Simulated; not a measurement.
# Pulling apart: apex to apex contact, between Al (111) faces with adatoms, part 5 of 6

Wanted: the geometry, energy and conductance at each step of a pull.

DFT PBE, plane waves, PAW; relaxation of a junction, electrodes held but for their tips (the session's first sound run).

So far, conductance of the junction (G₀): step 3 (transmission between the leads, displacement 0 Å) 1.19; step 5 (displacement 0.35 Å) 1.18; step 7 (displacement 0.7 Å) 1.14; step 9 (displacement 1.05 Å) 1.04.

**11. The open system, displacement 1.4 Å**

This step: DFT PBE, plane waves, PAW; transmission of a junction between electrodes.

The transmission is computed for this geometry in the same way.

input.yaml

```yaml
crystal:
  lattice:
    - [8.570134188, 0.0, 0.0]
    - [4.285067094, 7.4219539206, 0.0]
    - [0.0, 0.0, 17.6394614693]
  atoms:
    - { symbol: Al, position: [0.8333333333, 0.8333333333, 0.0] }
    - { symbol: Al, position: [0.833333333, 0.166666667, 0.0] }
    - { symbol: Al, position: [0.833333333, 0.5, 0.0] }
    - { symbol: Al, position: [0.166666667, 0.833333333, 0.0] }
    - { symbol: Al, position: [0.1666666667, 0.1666666667, 0.0] }
    - { symbol: Al, position: [0.166666667, 0.5, 0.0] }
    - { symbol: Al, position: [0.5, 0.833333333, 0.0] }
    - { symbol: Al, position: [0.5, 0.166666667, 0.0] }
    - { symbol: Al, position: [0.5, 0.5, 0.0] }
    - { symbol: Al, position: [0.9444444443, 0.9444444443, 0.13223165] }
    - { symbol: Al, position: [0.944444444, 0.277777778, 0.13223165] }
    - { symbol: Al, position: [0.9444444443, 0.6111111113, 0.13223165] }
    - { symbol: Al, position: [0.277777778, 0.944444444, 0.13223165] }
    - { symbol: Al, position: [0.277777778, 0.277777778, 0.13223165] }
    - { symbol: Al, position: [0.277777778, 0.611111111, 0.13223165] }
    - { symbol: Al, position: [0.6111111113, 0.9444444443, 0.13223165] }
    - { symbol: Al, position: [0.611111111, 0.277777778, 0.13223165] }
    - { symbol: Al, position: [0.611111111, 0.611111111, 0.13223165] }
    - { symbol: Al, position: [0.0555555557, 0.0555555557, 0.264463299] }
    - { symbol: Al, position: [0.0555555557, 0.3888888887, 0.264463299] }
    - { symbol: Al, position: [0.055555556, 0.722222222, 0.264463299] }
    - { symbol: Al, position: [0.3888888887, 0.0555555557, 0.264463299] }
    - { symbol: Al, position: [0.388888889, 0.388888889, 0.264463299] }
    - { symbol: Al, position: [0.388888889, 0.722222222, 0.264463299] }
    - { symbol: Al, position: [0.722222222, 0.055555556, 0.264463299] }
    - { symbol: Al, position: [0.722222222, 0.388888889, 0.264463299] }
    - { symbol: Al, position: [0.722222222, 0.722222222, 0.264463299] }
    - { symbol: Al, position: [0.5, 0.5, 0.4007630764] }
    - { symbol: Al, position: [0.5, 0.5, 0.5992369236] }
    - { symbol: Al, position: [0.277777778, 0.277777778, 0.735536701] }
    - { symbol: Al, position: [0.277777778, 0.611111111, 0.735536701] }
    - { symbol: Al, position: [0.277777778, 0.944444444, 0.735536701] }
    - { symbol: Al, position: [0.611111111, 0.277777778, 0.735536701] }
    - { symbol: Al, position: [0.611111111, 0.611111111, 0.735536701] }
    - { symbol: Al, position: [0.6111111113, 0.9444444443, 0.735536701] }
    - { symbol: Al, position: [0.944444444, 0.277777778, 0.735536701] }
    - { symbol: Al, position: [0.9444444443, 0.6111111113, 0.735536701] }
    - { symbol: Al, position: [0.9444444443, 0.9444444443, 0.735536701] }
    - { symbol: Al, position: [0.388888889, 0.388888889, 0.86776835] }
    - { symbol: Al, position: [0.388888889, 0.722222222, 0.86776835] }
    - { symbol: Al, position: [0.3888888887, 0.0555555557, 0.86776835] }
    - { symbol: Al, position: [0.722222222, 0.388888889, 0.86776835] }
    - { symbol: Al, position: [0.722222222, 0.722222222, 0.86776835] }
    - { symbol: Al, position: [0.722222222, 0.055555556, 0.86776835] }
    - { symbol: Al, position: [0.0555555557, 0.3888888887, 0.86776835] }
    - { symbol: Al, position: [0.055555556, 0.722222222, 0.86776835] }
    - { symbol: Al, position: [0.0555555557, 0.0555555557, 0.86776835] }
kpoints:
  mp_grid: { grid: [4, 4, 1] }
scf:
  occupations: { method: fermi_dirac, width: 0.1 }
hamiltonian:
  xc: pbe
output:
  transmission: { leads: [[38, 8]], e_range: [-0.5, 0.5], de: 0.035, kmesh: [4, 4] }
  write_potential: true
  write_density: true
  volumetric_format: npy
```

Command:

```bash
$ dft run input.yaml --threads 16 --pin off --max-ram 61440MiB --backend cuda --events-out ev --progress --plain --runs-dir out --max-vram 78GiB
```

Numbers of over 12 decimals in the logs are rounded to 6 here.

The program printed:

```text
[...]
GPU FFT provider: cuFFT
GPU libraries: cuBLAS 13.8.1, cuFFT 12.4.0, cuSOLVER 12.3.2
[...]
Crystal: 47 atoms, lattice volume = 1121.996 Å³
Basis set: ecut = 420 eV, 21869 PW (Γ)
Bands: 118, of which v1, the nominal top of the filled ones, is band 71 counted from 1 (70 counted from 0)
Symmetry: 12 space group operations
[...]
k-points: 4 of 16
[...]
--- Transmission ---
  basis      : 559 plane waves across, 22 finite elements along
  points     : 4, standing for a mesh of 4 x 4
  on the GPU : 4 of these points
[...]
filled         : 9.0 meV over the level at which it is neutral
    channels       : 1.206250e1 a spin
[...]
junction   : crystal 0 to crystal 0, 0.47 to 15.78 Å
    transmission   : 7.610897e-1 a spin
[...]
resistance     : 8.7975e-3 Ω µm² beyond half of each lead's own
[key lines of the parts left out:]
SCF converged after 7 iterations
Free energy (F): -25254.788423 eV
Fermi energy:    4.272716 eV
```

Wall time 36 s (1 × NVIDIA GB200 with 16 threads of Arm Neoverse V2, shared host); peak memory 4.8 GiB; 5.2 min of CPU time.

Transmission, one spin against energy, zero at the Fermi level:

```tsv
energy (eV)	transmission, one spin
-0.500	0.897
-0.465	0.914
-0.430	0.881
-0.395	0.922
-0.360	0.896
-0.325	0.883
-0.290	0.866
-0.255	0.873
-0.220	0.871
-0.185	0.877
-0.150	0.882
-0.115	0.878
-0.080	0.982
-0.045	0.923
-0.010	0.761
0.025	0.925
0.060	0.905
0.095	0.894
0.130	0.892
0.165	0.898
0.200	0.929
0.235	0.943
0.270	0.951
0.305	0.965
0.340	1.01
0.375	1.00
0.410	0.974
0.445	0.990
0.480	0.963
```

The conductance is 0.866 G₀. The conductance is 0.84 times that of the last run that gave one. The lead's Hamiltonian steps by 14.9 meV, which the program lets pass, though it counts in the error estimate. The largest term of the program's error estimate is 41 %, from band edges of the leads and from resonances.

**12. Relaxation of the scattering region, displacement 1.8 Å**

This step: DFT PBE, plane waves, PAW; relaxation of a junction, electrodes held but for their tips.

The electrodes are moved to a displacement of 1.8 Å, starting from the last relaxed geometry, with the added length put in thirds behind each tip atom and into one gap between the tips; the free atoms then relax.

The cell differs from the one that the last finished run ended in (c 17.639 → 18.039 Å).

input.yaml

```yaml
crystal:
  lattice:
    - [8.570134188, 0.0, 0.0]
    - [4.285067094, 7.4219539206, 0.0]
    - [0.0, 0.0, 18.0394614693]
  atoms:
    - { symbol: Al, position: [0.833333333, 0.833333333, 0.0] }
    - { symbol: Al, position: [0.833333333, 0.166666667, 0.0] }
    - { symbol: Al, position: [0.833333333, 0.5, 0.0] }
    - { symbol: Al, position: [0.166666667, 0.833333333, 0.0] }
    - { symbol: Al, position: [0.166666667, 0.166666667, 0.0] }
    - { symbol: Al, position: [0.166666667, 0.5, 0.0] }
    - { symbol: Al, position: [0.5, 0.833333333, 0.0] }
    - { symbol: Al, position: [0.5, 0.166666667, 0.0] }
    - { symbol: Al, position: [0.5, 0.5, 0.0] }
    - { symbol: Al, position: [0.944444444, 0.944444444, 0.129299597] }
    - { symbol: Al, position: [0.944444444, 0.277777778, 0.129299597] }
    - { symbol: Al, position: [0.944444444, 0.611111111, 0.129299597] }
    - { symbol: Al, position: [0.277777778, 0.944444444, 0.129299597] }
    - { symbol: Al, position: [0.277777778, 0.277777778, 0.129299597] }
    - { symbol: Al, position: [0.277777778, 0.611111111, 0.129299597] }
    - { symbol: Al, position: [0.611111111, 0.944444444, 0.129299597] }
    - { symbol: Al, position: [0.611111111, 0.277777778, 0.129299597] }
    - { symbol: Al, position: [0.611111111, 0.611111111, 0.129299597] }
    - { symbol: Al, position: [0.055555556, 0.055555556, 0.258599193] }
    - { symbol: Al, position: [0.055555556, 0.388888889, 0.258599193] }
    - { symbol: Al, position: [0.055555556, 0.722222222, 0.258599193] }
    - { symbol: Al, position: [0.388888889, 0.055555556, 0.258599193] }
    - { symbol: Al, position: [0.388888889, 0.388888889, 0.258599193] }
    - { symbol: Al, position: [0.388888889, 0.722222222, 0.258599193] }
    - { symbol: Al, position: [0.722222222, 0.055555556, 0.258599193] }
    - { symbol: Al, position: [0.722222222, 0.388888889, 0.258599193] }
    - { symbol: Al, position: [0.722222222, 0.722222222, 0.258599193] }
    - { symbol: Al, position: [0.5, 0.5, 0.399267916] }
    - { symbol: Al, position: [0.5, 0.5, 0.600732084] }
    - { symbol: Al, position: [0.277777778, 0.277777778, 0.741400807] }
    - { symbol: Al, position: [0.277777778, 0.611111111, 0.741400807] }
    - { symbol: Al, position: [0.277777778, 0.944444444, 0.741400807] }
    - { symbol: Al, position: [0.611111111, 0.277777778, 0.741400807] }
    - { symbol: Al, position: [0.611111111, 0.611111111, 0.741400807] }
    - { symbol: Al, position: [0.611111111, 0.944444444, 0.741400807] }
    - { symbol: Al, position: [0.944444444, 0.277777778, 0.741400807] }
    - { symbol: Al, position: [0.944444444, 0.611111111, 0.741400807] }
    - { symbol: Al, position: [0.944444444, 0.944444444, 0.741400807] }
    - { symbol: Al, position: [0.388888889, 0.388888889, 0.870700403] }
    - { symbol: Al, position: [0.388888889, 0.722222222, 0.870700403] }
    - { symbol: Al, position: [0.388888889, 0.055555556, 0.870700403] }
    - { symbol: Al, position: [0.722222222, 0.388888889, 0.870700403] }
    - { symbol: Al, position: [0.722222222, 0.722222222, 0.870700403] }
    - { symbol: Al, position: [0.722222222, 0.055555556, 0.870700403] }
    - { symbol: Al, position: [0.055555556, 0.388888889, 0.870700403] }
    - { symbol: Al, position: [0.055555556, 0.722222222, 0.870700403] }
    - { symbol: Al, position: [0.055555556, 0.055555556, 0.870700403] }
kpoints:
  mp_grid: { grid: [2, 2, 1] }
scf:
  occupations: { method: fermi_dirac, width: 0.1 }
hamiltonian:
  xc: pbe
relax:
  constraints:
    - { sites: [0, 1, 2, 3, 4, 5, 6, 7, 8, 9, 10, 11, 12, 13, 14, 15, 16, 17, 18, 19, 20, 21, 22, 23, 24, 25, 26, 29, 30, 31, 32, 33, 34, 35, 36, 37, 38, 39, 40, 41, 42, 43, 44, 45, 46] }
  f_tol: 0.05
  max_steps: 45
```

The program printed:

```text
[...]
GPU FFT provider: cuFFT
GPU libraries: cuBLAS 13.8.1, cuFFT 12.4.0, cuSOLVER 12.3.2
[...]
Crystal: 47 atoms, lattice volume = 1147.439 Å³
Basis set: ecut = 420 eV, 22495 PW (Γ), exchange–correlation on 120×120×250 points (8 copies of the dense FFT grid, shifted against one another)
Bands: 118, of which v1, the nominal top of the filled ones, is band 71 counted from 1 (70 counted from 0)
[...]
- { symbol: Al, position: [0.166667, 0.166667, 0.0] }
    - { symbol: Al, position: [0.166667, 0.500000, 0.0] }
    - { symbol: Al, position: [0.500000, 0.833333, 0.0] }
    - { symbol: Al, position: [0.500000, 0.166667, 0.0] }
[...]
- { symbol: Al, position: [0.722222222, 0.055555556, 0.870700403] }
    - { symbol: Al, position: [0.055556, 0.388889, 0.870700403] }
    - { symbol: Al, position: [0.055556, 0.722222, 0.870700403] }
    - { symbol: Al, position: [0.055556, 0.055556, 0.870700403] }
[key lines of the parts left out:]
SCF converged after 4 iterations
Free energy (F): -25255.668971 eV
Fermi energy:    4.164359 eV
```

Wall time 1.9 s (1 × NVIDIA GB200 with 16 threads); peak memory 1.2 GiB.

The largest force component on a free atom ends at 0.007 eV/Å, under the limit of 0.05. The apex atoms end 4.01 Å apart.

**13. Transmission, displacement 1.8 Å**

This step: DFT PBE, plane waves, PAW; transmission of a junction between electrodes.

The transmission is computed for this geometry in the same way.

input.yaml

```yaml
crystal:
  lattice:
    - [8.570134188, 0.0, 0.0]
    - [4.285067094, 7.4219539206, 0.0]
    - [0.0, 0.0, 18.0394614693]
  atoms:
    - { symbol: Al, position: [0.8333333333, 0.8333333333, 0.0] }
    - { symbol: Al, position: [0.833333333, 0.166666667, 0.0] }
    - { symbol: Al, position: [0.833333333, 0.5, 0.0] }
    - { symbol: Al, position: [0.166666667, 0.833333333, 0.0] }
    - { symbol: Al, position: [0.1666666667, 0.1666666667, 0.0] }
    - { symbol: Al, position: [0.166666667, 0.5, 0.0] }
    - { symbol: Al, position: [0.5, 0.833333333, 0.0] }
    - { symbol: Al, position: [0.5, 0.166666667, 0.0] }
    - { symbol: Al, position: [0.5, 0.5, 0.0] }
    - { symbol: Al, position: [0.9444444443, 0.9444444443, 0.129299597] }
    - { symbol: Al, position: [0.944444444, 0.277777778, 0.129299597] }
    - { symbol: Al, position: [0.9444444443, 0.6111111113, 0.129299597] }
    - { symbol: Al, position: [0.277777778, 0.944444444, 0.129299597] }
    - { symbol: Al, position: [0.277777778, 0.277777778, 0.129299597] }
    - { symbol: Al, position: [0.277777778, 0.611111111, 0.129299597] }
    - { symbol: Al, position: [0.6111111113, 0.9444444443, 0.129299597] }
    - { symbol: Al, position: [0.611111111, 0.277777778, 0.129299597] }
    - { symbol: Al, position: [0.611111111, 0.611111111, 0.129299597] }
    - { symbol: Al, position: [0.0555555557, 0.0555555557, 0.258599193] }
    - { symbol: Al, position: [0.0555555557, 0.3888888887, 0.258599193] }
    - { symbol: Al, position: [0.055555556, 0.722222222, 0.258599193] }
    - { symbol: Al, position: [0.3888888887, 0.0555555557, 0.258599193] }
    - { symbol: Al, position: [0.388888889, 0.388888889, 0.258599193] }
    - { symbol: Al, position: [0.388888889, 0.722222222, 0.258599193] }
    - { symbol: Al, position: [0.722222222, 0.055555556, 0.258599193] }
    - { symbol: Al, position: [0.722222222, 0.388888889, 0.258599193] }
    - { symbol: Al, position: [0.722222222, 0.722222222, 0.258599193] }
    - { symbol: Al, position: [0.5, 0.5, 0.388901931] }
    - { symbol: Al, position: [0.5, 0.5, 0.611098069] }
    - { symbol: Al, position: [0.277777778, 0.277777778, 0.741400807] }
    - { symbol: Al, position: [0.277777778, 0.611111111, 0.741400807] }
    - { symbol: Al, position: [0.277777778, 0.944444444, 0.741400807] }
    - { symbol: Al, position: [0.611111111, 0.277777778, 0.741400807] }
    - { symbol: Al, position: [0.611111111, 0.611111111, 0.741400807] }
    - { symbol: Al, position: [0.6111111113, 0.9444444443, 0.741400807] }
    - { symbol: Al, position: [0.944444444, 0.277777778, 0.741400807] }
    - { symbol: Al, position: [0.9444444443, 0.6111111113, 0.741400807] }
    - { symbol: Al, position: [0.9444444443, 0.9444444443, 0.741400807] }
    - { symbol: Al, position: [0.388888889, 0.388888889, 0.870700403] }
    - { symbol: Al, position: [0.388888889, 0.722222222, 0.870700403] }
    - { symbol: Al, position: [0.3888888887, 0.0555555557, 0.870700403] }
    - { symbol: Al, position: [0.722222222, 0.388888889, 0.870700403] }
    - { symbol: Al, position: [0.722222222, 0.722222222, 0.870700403] }
    - { symbol: Al, position: [0.722222222, 0.055555556, 0.870700403] }
    - { symbol: Al, position: [0.0555555557, 0.3888888887, 0.870700403] }
    - { symbol: Al, position: [0.055555556, 0.722222222, 0.870700403] }
    - { symbol: Al, position: [0.0555555557, 0.0555555557, 0.870700403] }
kpoints:
  mp_grid: { grid: [4, 4, 1] }
scf:
  occupations: { method: fermi_dirac, width: 0.1 }
hamiltonian:
  xc: pbe
output:
  transmission: { leads: [[38, 8]], e_range: [-0.5, 0.5], de: 0.035, kmesh: [4, 4] }
  write_potential: true
  write_density: true
  volumetric_format: npy
```

The program printed:

```text
[...]
GPU FFT provider: cuFFT
GPU libraries: cuBLAS 13.8.1, cuFFT 12.4.0, cuSOLVER 12.3.2
[...]
Crystal: 47 atoms, lattice volume = 1147.439 Å³
Basis set: ecut = 420 eV, 22495 PW (Γ)
Bands: 118, of which v1, the nominal top of the filled ones, is band 71 counted from 1 (70 counted from 0)
Symmetry: 12 space group operations
[...]
k-points: 4 of 16
[...]
--- Transmission ---
  basis      : 559 plane waves across, 23 finite elements along
  points     : 4, standing for a mesh of 4 x 4
  on the GPU : 4 of these points
[...]
filled         : 12.0 meV over the level at which it is neutral
    channels       : 1.206250e1 a spin
[...]
junction   : crystal 0 to crystal 0, 0.47 to 16.18 Å
    transmission   : 5.165024e-1 a spin
[...]
resistance     : 1.3457e-2 Ω µm² beyond half of each lead's own
[key lines of the parts left out:]
SCF converged after 7 iterations
Free energy (F): -25254.636868 eV
Fermi energy:    4.073077 eV
```

It took 42 s on 1 × NVIDIA GB200 with 16 threads; peak memory 5.1 GiB; 5.7 min of CPU time.

The conductance is 0.581 G₀. The conductance is 0.67 times that of the last run that gave one. The lead's Hamiltonian steps by 11.5 meV, which the program lets pass, though it counts in the error estimate. The largest term of the program's error estimate is 8 %, from the k-mesh.

(Continued in part 6 of 6.)

[Logs are printed without paths, hosts, clocks, repeated set-up lines and the standing remarks that a program may print on its own settings, such as how far it seeks lower states.]

[Hosts, paths, dates, database ids (printed as entryN), source tags and the programs' standing remarks are cut or masked in the printed files.]
